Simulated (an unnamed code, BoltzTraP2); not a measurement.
# CuAgBr2 (invented, CuAu-ordered zincblende type): band edges, effective masses and transport

Wanted: the gap, valleys, effective masses and constant-relaxation-time transport of CuAgBr2 (invented, CuAu-ordered zincblende type).

Program: the unnamed code. Level of theory: DFT LDA, scalar-relativistic, plane waves, PAW. Results are calculated unless marked as measured.

### 1. The structure

It takes space group P-4m2 (No. 115, tetragonal). The conventional cell has a = 4.270 Å, b = 4.270 Å, c = 6.039 Å, α = 90.00°, β = 90.00°, γ = 90.00°. Nearest to Cu lie 4 Br at 2.62 Å. Nearest to Ag lie 4 Br at 2.62 Å. Br has 2 Cu at 2.62 Å and 2 Ag at 2.62 Å nearest. Farther neighbours and most contacts between anions are not listed.

### 2. A first look on a coarse mesh

A cheap first run: it tells metal from semiconductor and sets the mesh and the occupations of what follows.

input.yaml reads:

```yaml
crystal:
  lattice:
    - [4.27028, 0.0, 0.0]
    - [0.0, 4.27028, 0.0]
    - [0.0, 0.0, 6.03908]
  atoms:
    - { symbol: Cu, position: [0.0, 0.0, 0.0] }
    - { symbol: Ag, position: [0.5, 0.5, 0.5] }
    - { symbol: Br, position: [0.0, 0.5, 0.25] }
    - { symbol: Br, position: [0.5, 0.0, 0.75] }
kpoints:
  mp_grid: { grid: [4, 4, 4] }
hamiltonian:
  xc: lda
scf:
  occupations: { method: gaussian, width: 0.1 }
output:
  forces: true
  stress: true
  eigenvalues: true
```

The run is started by

```
> dft run input.yaml --threads 2 --pin off --max-ram 5120MiB --backend cpu --events-out ev --progress --plain --runs-dir out
```

Numbers of over 12 decimals in the logs are rounded to 6 here.

Log:

```text
Engine: dft, aarch64-unknown-linux-gnu
Pseudopotentials: kind: paw
Pseudopotential: Cu, paw, valence charge 19, recommended cutoff 420 eV (normal), Cu.paw
Pseudopotential: Ag, paw, valence charge 19, recommended cutoff 420 eV (normal), Ag.paw
Pseudopotential: Br, paw, valence charge 7, recommended cutoff 420 eV (normal), Br.paw
Functional definition: SPW92
  exchange = slater_x
  correlation = pw_c
Crystal: 4 atoms, lattice volume = 110.124 Å³
Basis set: ecut = 420 eV, 2157 PW (Γ)
Bands: 32, of which v1, the nominal top of the filled ones, is band 26 counted from 1 (25 counted from 0)
Symmetry: 8 space group operations
Space group: P-4m2 (ITA 115), of the structure as read, at distance tolerance 4.8e-5 Å
k-points: 18 of 64 (time reversal used)
Non-local potential: Cu, projectors of the file, l = 0: 3, l = 1: 2, l = 2: 3, l = 3: 1
Non-local potential: Ag, projectors of the file, l = 0: 3, l = 1: 2, l = 2: 2, l = 3: 1
Non-local potential: Br, projectors of the file, l = 0: 2, l = 1: 2, l = 2: 2
PAW form: soft (Blöchl's): semilocal exchange-correlation on the pseudo side does not see the compensation charge
PAW frozen core: Cu, regenerated for the run's functional, and the local potential with it (the file was generated under x = pbe(κ = 0.804, μ = 0.219515), c = pbe(β = 0.066725))
PAW frozen core: Ag, regenerated for the run's functional, and the local potential with it (the file was generated under x = pbe(κ = 0.804, μ = 0.219515), c = pbe(β = 0.066725))
PAW frozen core: Br, regenerated for the run's functional, and the local potential with it (the file was generated under x = pbe(κ = 0.804, μ = 0.219515), c = pbe(β = 0.066725))
PAW one-centre angular grid: Cu, 590 points (default); XC on 64 Gauss nodes
PAW one-centre angular grid: Ag, 590 points (default); XC on 64 Gauss nodes
PAW one-centre angular grid: Br, 110 points (default); XC on 64 Gauss nodes
Initial density: superposition of atomic densities (neutral atoms: chi_scale 0, normalization atom), corrected by the library's trained network
Initial wavefunctions: pseudopotential atomic-orbital guess
Functional: x = slater, c = lda
SCF iter   1: F=—  HF=-19401.913669 eV  |F-HF|=—  |Δ(HF+E_count)|=         —  Δρ=9.81e-3  dr2=6.46e-2  ethr=1.77e-3  ⟨swp⟩=6.1  Hψ=2454  notcnv=0
preconditioner: auto → Resta (q_TF=auto, 2.408 Å⁻¹)  ε∞=6.6  [insulator: Δε(μ)=0.143 eV  Ē_g=8.998 eV  σ=0.100 eV  W_gap=0.66  n_scr=28 (ndim 8)  ℏωp=21.2 eV  f_vac=0.176  D(μ)=0.36/eV (n_scr^D=0)  ε∞_Penn≈6.6]
SCF iter   2: F=—  HF=-19401.905940 eV  |F-HF|=—  |Δ(HF+E_count)|=   7.73e-3  Δρ=5.44e-3  dr2=2.35e-2  ethr=1.24e-4  ⟨swp⟩=2.0  Hψ=1239  notcnv=0  defer=25
SCF iter   3: F=—  HF=-19401.899451 eV  |F-HF|=—  |Δ(HF+E_count)|=   6.49e-3  Δρ=3.01e-3  dr2=5.95e-3  ethr=4.51e-5  ⟨swp⟩=2.0  Hψ=1033  notcnv=0  defer=10
automatic band count: iteration 3 solves 31 bands in place of 32: the levels show a gap, and the empty bands left out lie too high to hold charge; the band table lists the bands solved (type scf.n_extra_bands for more)
SCF iter   4: F=—  HF=-19401.898296 eV  |F-HF|=—  |Δ(HF+E_count)|=   1.15e-3  Δρ=1.04e-3  dr2=1.08e-3  ethr=1.14e-5  ⟨swp⟩=2.0  Hψ=791  notcnv=0
SCF iter   5: F=—  HF=-19401.898111 eV  |F-HF|=—  |Δ(HF+E_count)|=   1.86e-4  Δρ=2.10e-4  dr2=7.28e-5  ethr=2.07e-6  ⟨swp⟩=2.2  Hψ=796  notcnv=0
SCF iter   6: F=—  HF=-19401.898134 eV  |F-HF|=—  |Δ(HF+E_count)|=   2.38e-5  Δρ=4.08e-5  dr2=3.08e-6  ethr=1.40e-7  ⟨swp⟩=2.2  Hψ=767  notcnv=0
SCF iter   7: F=—  HF=-19401.898135 eV  |F-HF|=—  |Δ(HF+E_count)|=   1.06e-6  Δρ=1.19e-5  dr2=2.25e-7  ethr=5.92e-9  ⟨swp⟩=2.0  Hψ=747  notcnv=0
SCF iter   8: F=-19401.898135 eV  HF=-19401.898135 eV  |F-HF|=3.76e-8  |Δ(HF+E_count)|=   9.46e-8  Δρ=7.23e-6  dr2=4.75e-8  ethr=1.92e-10  ⟨swp⟩=8.3  Hψ=2329  notcnv=0
SCF 1 converged in 8 iterations: F = -19401.898135 eV  dr2 = 4.75e-8
  greatest PAW one-centre occupation: 1.002 electrons in one spin orbital (limit 2), on the Ag atom at site 1 (counted from 0), in its partial waves of l = 0
SCF converged after 8 iterations
Free energy (F): -19401.898135 eV
Harris-Foulkes:  -19401.898135 eV  (|F-HF|=3.76e-8)
Internal energy: -19401.897568 eV  (E = F + TS)
E sigma→0 (E₀):  -19401.897852 eV
Entropy (-TS):   -0.000567 eV (-0.142 meV/atom)
Fermi energy:    5.447601 eV
--- Per-component energies (eV) ---
  E_band       = -999.817223
  E_kinetic    = 1094.809451
  E_local      = -10055.486849  (includes V_loc(G=0)·N_el)
  E_nonlocal   = 645.592249
  E_hartree    = 4396.079100
  E_xc         = -788.777383
  E_vxc        = -551.642415  (∫ρ·V_xc dr)
  E_paw        = -9704.876869  (= ΣΔE_a)
  E_vpaw       = -925.269695  (= ΣTr[D̂ρ^β])
  E_aug_tail   = 0.000487  (compensation charges beyond the density's cutoff)
  E_ewald      = -4990.825245
  E_core_change = 1.587490  (= ΣΔE_core)
  E_smearing   = -0.000567  (= −TS)
  E_closure    = 0.000000  (closes the sum)
  Σ components = -19401.898135   (vs F -19401.898135, Δ=0.00e0)
--- Forces (eV/Å), atoms counted from 1 ---
  atom   1  Cu     0.00000000     0.00000000     0.00000000
  atom   2  Ag    -0.00000000     0.00000000     0.00000000
  atom   3  Br     0.00000000     0.00000000    -0.93998708
  atom   4  Br     0.00000000     0.00000000     0.93998708
  max |Σ_I F_I| component: 4.77e-17 eV/Å
--- Stress (GPa, compression-positive) ---
       -4.469077       0.000000       0.000000
        0.000000      -4.469077       0.000000
        0.000000       0.000000      -4.550755
  P = ⅓ Tr σ = -4.4963 GPa (-44.963 kbar)
--- Band table (eV; the first three rows and the last of 18) ---
  k-point 0: bands = [... 22 lower, 4.4029, 5.2918, 5.3040, 5.3040, 5.5591, 8.7234, 9.3317, 11.6772, ... 1 higher]
  k-point 1: bands = [... 22 lower, 4.4190, 4.9146, 5.1556, 5.1556, 6.5068, 8.6418, 9.4141, 11.0187, ... 1 higher]
  k-point 2: bands = [... 22 lower, 4.4698, 4.7922, 4.9811, 4.9811, 7.7446, 7.8964, 9.9226, 10.0903, ... 1 higher]
  k-point 17: bands = [... 22 lower, 4.4277, 4.4352, 4.6136, 4.6599, 9.5241, 10.3482, 10.3636, 10.3636, ... 1 higher]
```

Elapsed: 2.4 s, on 2 threads of Arm Neoverse V2, shared host; peak memory 0.34 GiB; 4.7 s of CPU time.

In the SCF lines HF is the Harris–Foulkes energy and dr2 the Hartree energy of the density residual, in eV; the loop may stop once dr2 is under the threshold and the program's other checks hold. Hψ counts applications of the Hamiltonian.

A gap read on the k-mesh alone can miss the band edges.

This step gave:

| Item | Value |
| --- | --- |
| free energy | -19401.8981 eV |
| energy at zero smearing | -19401.8979 eV |
| smearing term TS | 5.67e-4 eV |
| pressure | -4.496 GPa |
| energy per atom | -4850.4745 eV |
| volume per atom | 27.53 Å³ |
| VBM k | 0, 0, 0 |
| CBM k | 0, 0, 0 |
| gap on the ground-state mesh | 0.2552 eV |
| direct gap on the ground-state mesh | 0.2552 eV |

Force by atom:

```
atom  x (eV/Å)  y (eV/Å)  z (eV/Å)   size
 Cu1     0.000     0.000     0.000  0.000
 Ag2     0.000     0.000     0.000  0.000
 Br3     0.000     0.000    -0.940  0.940
 Br4     0.000     0.000     0.940  0.940
```

The cell starts stretched (-4.5 GPa), and the mesh shows a gap of 0.26 eV.

### 3. Rough relaxation

The start is far from rest, so a rough relaxation on the coarse mesh comes first.

input.yaml, as its differences from that of step 2:

```diff
@@ -11,3 +11,3 @@
 kpoints:
-  mp_grid: { grid: [4, 4, 4] }
+  mp_grid: { grid: [6, 6, 4] }
 hamiltonian:
@@ -20 +20,6 @@
   eigenvalues: true
+relax:
+  adjacent_minimum: "off"
+  f_tol: 0.05
+  max_steps: 80
+  cell: { stress_tol: 0.5 }
```

Log:

```text
[...]
Crystal: 4 atoms, lattice volume = 110.124 Å³
Basis set: ecut = 420 eV, 2157 PW (Γ)
Bands: 32, of which v1, the nominal top of the filled ones, is band 26 counted from 1 (25 counted from 0)
Symmetry: 8 space group operations
[...]
k-points: 30 of 144 (time reversal used)
[...]
SCF iter   1: F=—  HF=-19401.925383 eV  |F-HF|=—  |Δ(HF+E_count)|=         —  Δρ=9.81e-3  dr2=6.52e-2  ethr=1.77e-3  ⟨swp⟩=6.2  Hψ=4128  notcnv=0
[...]
SCF iter   8: F=-19401.909558 eV  HF=-19401.909558 eV  |F-HF|=4.64e-8  |Δ(HF+E_count)|=   9.74e-8  Δρ=7.41e-6  dr2=4.86e-8  ethr=1.92e-10  ⟨swp⟩=8.9  Hψ=4221  notcnv=0
SCF 1 converged in 8 iterations: F = -19401.909558 eV  dr2 = 4.86e-8
[...]
relax step   1: F+E_penalty+E_count = -19401.90955808 eV  Δ(F+E_penalty+E_count) = +0.000e0 eV  max|allowed force component| = 9.390e-1 eV/Å  Δτ_max = 0.0000 Å  P = -4.540 GPa  Ω = 110.124 Å³  (8 SCF iters, dr2 threshold 1.00e-7 eV, accepted)
Crystal: 4 atoms, lattice volume = 98.419 Å³
Basis set: ecut = 420 eV, 1923 PW (Γ)
[...]
iter 1 solved again at ethr=2.35e-4 eV; its pass at ethr=3.10e-3 eV (dr2=1.22e-1 eV) is discarded
[...]
SCF iter   8: F=-19402.356481 eV  HF=-19402.356481 eV  |F-HF|=3.16e-8  |Δ(HF+E_count)|=   2.34e-7  Δρ=1.41e-5  dr2=1.32e-7  ethr=7.69e-10  ⟨swp⟩=8.7  Hψ=4820  notcnv=0
SCF 2 converged in 8 iterations: F = -19402.356481 eV  dr2 = 1.32e-7
relax step   2: F+E_penalty+E_count = -19402.35648129 eV  Δ(F+E_penalty+E_count) = -4.469e-1 eV  max|allowed force component| = 1.619e-1 eV/Å  Δτ_max = 0.1704 Å  P = -1.433 GPa  Ω = 98.419 Å³  energy of the carried Pulay correction = +2.497e-3 eV  (8 SCF iters, dr2 threshold 4.00e-7 eV, accepted)
Crystal: 4 atoms, lattice volume = 94.031 Å³
Basis set: ecut = 420 eV, 1843 PW (Γ)
[...]
SCF iter   8: F=-19402.370231 eV  HF=-19402.370231 eV  |F-HF|=4.90e-9  |Δ(HF+E_count)|=   3.93e-9  Δρ=4.26e-6  dr2=1.43e-8  ethr=7.69e-10  ⟨swp⟩=4.1  Hψ=3137  notcnv=0
SCF 3 converged in 8 iterations: F = -19402.370231 eV  dr2 = 1.43e-8
relax step   3: F+E_penalty+E_count = -19402.37023095 eV  Δ(F+E_penalty+E_count) = -1.375e-2 eV  max|allowed force component| = 1.501e-1 eV/Å  Δτ_max = 0.0394 Å  P = +0.953 GPa  Ω = 94.031 Å³  energy of the carried Pulay correction = +3.507e-3 eV  (8 SCF iters, dr2 threshold 4.00e-7 eV, accepted)
[...]
relax step   4: F+E_penalty+E_count = -19402.37891113 eV  Δ(F+E_penalty+E_count) = -8.680e-3 eV  max|allowed force component| = 3.311e-2 eV/Å  Δτ_max = 0.0236 Å  P = +0.241 GPa  Ω = 95.134 Å³  energy of the carried Pulay correction = +3.249e-3 eV  (7 SCF iters, dr2 threshold 4.00e-7 eV, accepted)
[...]
SCF iter   6: F=-19402.375267 eV  HF=-19402.375267 eV  |F-HF|=1.39e-9  |Δ(HF+E_count)|=   1.68e-8  Δρ=2.15e-6  dr2=2.45e-9  ethr=7.69e-12  ⟨swp⟩=3.5  Hψ=3597  notcnv=0
SCF 5 converged in 6 iterations: F = -19402.375267 eV  dr2 = 2.45e-9
relax step   5: F+E_penalty+E_count = -19402.37526673 eV  Δ(F+E_penalty+E_count) = +3.644e-3 eV  max|allowed force component| = 3.306e-2 eV/Å  Δτ_max = 0.0000 Å  P = +0.242 GPa  Ω = 95.134 Å³  stress off target by 4.81e-1 GPa  SCF on the basis re-selected at this cell (its energy is not comparable with the rows above)  (6 SCF iters)
basis re-selected at this cell: Δ(F+E_penalty+E_count) = +3.644e-3 eV, ΔP = +0.001 GPa vs the last step (what re-selecting the basis moved, of the pressure what is left beyond the Pulay correction that the steps carried, after the strain that the cell walked since its last selection, with what the two solves' SCF thresholds leave and, on support functions, any second-order correction that the steps lacked; it is no measure of the basis error at this ecutwfc). The dense FFT grid was sized anew with the basis: this SCF ran on 27×27×40 points, the steps before it on 30×30×45, so part of this shift can come from that change (see relax.cell in the input reference). [rest of the remark cut]
SCF converged after 6 iterations
Free energy (F): -19402.375267 eV
[...]
Internal energy: -19402.375177 eV  (E = F + TS)
E sigma→0 (E₀):  -19402.375222 eV
Entropy (-TS):   -0.000090 eV (-0.023 meV/atom)
Fermi energy:    7.423818 eV
[...]
--- Forces (eV/Å), atoms counted from 1 ---
  atom   1  Cu    -0.00000000     0.00000000     0.00000000
  atom   2  Ag     0.00000000    -0.00000000    -0.00000000
  atom   3  Br     0.00000000    -0.00000000    -0.03305901
  atom   4  Br     0.00000000    -0.00000000     0.03305901
  max |Σ_I F_I| component: 7.17e-16 eV/Å
--- Stress (GPa, compression-positive) ---
        0.123089       0.000000      -0.000000
        0.000000       0.123089       0.000000
       -0.000000       0.000000       0.480769
  P = ⅓ Tr σ = 0.2423 GPa (2.423 kbar)
--- Band table (eV; the first three rows and the last of 30) ---
  k-point 0: bands = [... 22 lower, 5.7302, 7.2237, 7.2491, 7.2491, 7.5736, 10.6033, 11.5003, 13.6331, ... 2 higher]
  k-point 1: bands = [... 22 lower, 5.8239, 6.6974, 7.0348, 7.0348, 8.6316, 10.6097, 11.5011, 12.9284, ... 2 higher]
  k-point 2: bands = [... 22 lower, 5.9704, 6.4382, 6.7837, 6.7837, 9.9416, 10.1429, 11.7833, 11.8648, ... 2 higher]
  k-point 29: bands = [... 22 lower, 5.6932, 5.6932, 6.1079, 6.1635, 12.0910, 12.3029, 12.3029, 12.9099, ... 2 higher]
--- Relaxed structure (4 steps of the walk, 4 accepted, 1 SCFs on fresh bases) ---
  F+E_penalty+E_count = -19402.37526673 eV   max|allowed force component| = 3.306e-2 eV/Å   (the final SCF, on the basis selected at the relaxed cell)
  cell:  # Å, volume = 95.1340 Å³
    - [4.025613, 0.0, 0]
    - [0.0, 4.025613, 0.0]
    - [0, 0.0, 5.870456]
  atoms:
    - { symbol: Cu, position: [0, 0.0, -2.872496267605011e-19] }
    - { symbol: Ag, position: [0.500000, 0.500000, 0.500000] }
    - { symbol: Br, position: [0, 0.500000, 0.219164] }
    - { symbol: Br, position: [0.500000, 0.0, 0.780836] }
```

Elapsed: 24 s, on 2 threads; peak memory 0.4 GiB; 48 s of CPU time.

Step by step:

```
step  energy less that of the first step (eV)  largest force component (eV/Å)  pressure (GPa)  volume (Å³)
   1                                   0.0000                          0.9390           -4.54       110.12
   2                                  -0.4469                          0.1619           -1.43        98.42
   3                                  -0.4607                          0.1501            0.95        94.03
   4                                  -0.4694                          0.0331            0.24        95.13
  5*                                  -0.4657                          0.0331            0.24        95.13
```

Relaxation steps marked * repeat the geometry before them on a plane-wave basis chosen anew for their cell, so energy and pressure can jump there.

The run keeps the 8 symmetry operations that it works with, so distortions that break them were not tested.

```
conventional cell, symmetrised  before  after   change
                         a (Å)   4.270  4.026   -5.7 %
                         b (Å)   4.270  4.026   -5.7 %
                         c (Å)   6.039  5.870   -2.8 %
              volume (Å³/atom)   27.53  23.78  -13.6 %
```

The atoms that moved most (Å, as changes of fractional coordinates times the final cell):

```
atom     dx     dy      dz  length
 Br3  0.000  0.000  -0.181   0.181
 Br4  0.000  0.000   0.181   0.181
```

The relaxed structure:

```cif
data_structure
_symmetry_space_group_name_H-M 'P 1'
_symmetry_Int_Tables_number 1
_cell_length_a 4.0256
_cell_length_b 4.0256
_cell_length_c 5.8705
_cell_angle_alpha 90.000
_cell_angle_beta 90.000
_cell_angle_gamma 90.000
_cell_volume 95.13
loop_
_atom_site_label
_atom_site_type_symbol
_atom_site_fract_x
_atom_site_fract_y
_atom_site_fract_z
_atom_site_occupancy
Cu1 Cu 0.00000 0.00000 0.00000 1
Ag2 Ag 0.50000 0.50000 0.50000 1
Br3 Br 0.00000 0.50000 0.21916 1
Br4 Br 0.50000 0.00000 0.78084 1
```

This step gave:

```
free energy                         : -19402.3753 eV
pressure                            : 0.2423 GPa
energy per atom                     : -4850.5938 eV
volume per atom                     : 23.78 Å³
gap on the ground-state mesh        : 0.3245 eV
direct gap on the ground-state mesh : 0.3245 eV
```

The relaxation ends with a largest force component of 0.033 eV/Å and a pressure of 0.24 GPa.

(Part 1 of 4 ends here.)

[Launcher and loader lines and one remark on files are left out of these logs.]

[Logs are printed without paths, hosts, clocks, repeated set-up lines and the standing remarks that a program may print on its own settings, such as how far it seeks lower states.]

[Hosts, paths, dates, database ids (printed as entryN), source tags and the programs' standing remarks are cut or masked in the printed files.]
